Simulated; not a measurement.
# Calculated records

## Stack of 2H-MoS2 under Hf2CO2 MXene, upper layer turned by 180° in a perpendicular field

The cell holds 8 atoms: 2 S, 1 Mo, 2 O, 2 Hf and 1 C. Cell: a = 3.228 Å, b = 3.228 Å, c = 28.569 Å, α = 90.0°, β = 90.0°, γ = 120.0°. Regions: layer 1: 2H-MoS2, 3 atoms (2 S and 1 Mo); layer 2: Hf2CO2 MXene, 5 atoms (2 O, 2 Hf and 1 C). Vacuum lies along c.

```
method                                     : plane-wave DFT, PBE-D3(BJ), built-in PAW (and 1 further level or step)
program                                    : unnamed code
settings of one run                        : cutoff 420 eV, 18×18×1 k-mesh, smearing width 0.02585 eV, 2 layers, stack of 2H-MoS2 under Hf2CO2 MXene, upper layer turned by 180°, PAW set soft 2
cost                                       : 4 runs, 8 min in all on 2 threads of Arm Neoverse V2, shared host (the runs of this entry)
notes                                      : The program’s warnings: xc potential rough in thin density. Semilocal functionals give gaps that are too small, and excitons are not included. Spin-orbit coupling is left out, which matters for the bands of elements this heavy. The MXene’s terminations sit over the metal atoms of its far layer; the site over carbon or nitrogen, which some compounds prefer, was not run.
gap without field                          : 0.886 eV
ionisation energy, upper face              : 5.44 eV
electron affinity, upper face              : 4.55 eV
step between the vacuum levels             : -0.0702 eV
equivalent conductor thickness, atoms held : 10.6 Å
```

The induced dipole equals that of a perfect conductor 10.58 Å thick, while the outer atoms lie 10.57 Å apart; an out-of-plane ε follows only once a thickness t is chosen, by 1 − 1/ε = 10.58 Å / t. The two faces differ: the vacuum level above lies 0.07 eV lower than the one below.

[Logs are printed without paths, hosts, clocks, repeated set-up lines and the standing remarks that a program may print on its own settings, such as how far it seeks lower states.]

[Hosts, paths, dates, database ids (printed as entryN), source tags and the programs' standing remarks are cut or masked in the printed files.]

[Maps of the electrostatic potential energy from the program leave out the sawtooth potential of an applied field or a dipole correction, so their vacuum need not be flat; planar profiles and work functions include it.]
